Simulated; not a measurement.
```cif
data_bamg2v2
_symmetry_space_group_name_H-M 'P-3m1'
_symmetry_Int_Tables_number 164
_cell_length_a 5.0124
_cell_length_b 5.0124
_cell_length_c 5.6421
_cell_angle_alpha 90.000
_cell_angle_beta 90.000
_cell_angle_gamma 120.000
_cell_volume 122.76
loop_
_atom_site_label
_atom_site_type_symbol
_atom_site_symmetry_multiplicity
_atom_site_Wyckoff_symbol
_atom_site_fract_x
_atom_site_fract_y
_atom_site_fract_z
_atom_site_occupancy
Ba1 Ba 1 a 0.00000 0.00000 0.00000 1
V1 V 2 d 0.33333 0.66667 0.10111 1
Mg1 Mg 2 d 0.33333 0.66667 0.60721 1
_calc_subject 'BaMg2V2, from a guessed structure to a relaxed one'
_calc_method 'DFT, PBEsol, plane-wave PAW, default files, scalar-relativistic, ferromagnetic start, cell and ions relaxed at zero pressure'
_calc_program 'unnamed code'
_calc_settings 'cutoff 420 eV, 7×7×4 k-mesh, Fermi-Dirac occupations, smearing width 0.05 eV, collinear spin, starting moments 0 2 2 0 0 μB'
_calc_cost '1 run, 1.8 min in all on 4 threads of Arm Neoverse V1, shared host (the runs of this entry)'
_calc_notes 'In doubt: warnings of the run leave room for a lower electronic state, so energies may not be the lowest and differences between runs may mislead. The run is spin-polarised, with a total moment of 5.82 μB a cell (absolute 6.01). The program’s warnings: other magnetic order. Spin-orbit coupling is left out, which can matter for elements this heavy. The program estimates, without running it, that another magnetic order lies lower than the one relaxed here.'
_calc_space_group_relaxed 'P-3m1'
_calc_conventional_cell 'a = 5.012, b = 5.012, c = 5.642 Å; α = 90.0°, β = 90.0°, γ = 120.0°'
_calc_volume_per_atom '24.55 Å³ (guess 26.52)'
_calc_total_moment '5.82 μB in the cell of 5 atoms'
```

[Logs are printed without paths, hosts, clocks, repeated set-up lines and the standing remarks that a program may print on its own settings, such as how far it seeks lower states.]

[Hosts, paths, dates, database ids (printed as entryN), source tags and the programs' standing remarks are cut or masked in the printed files.]
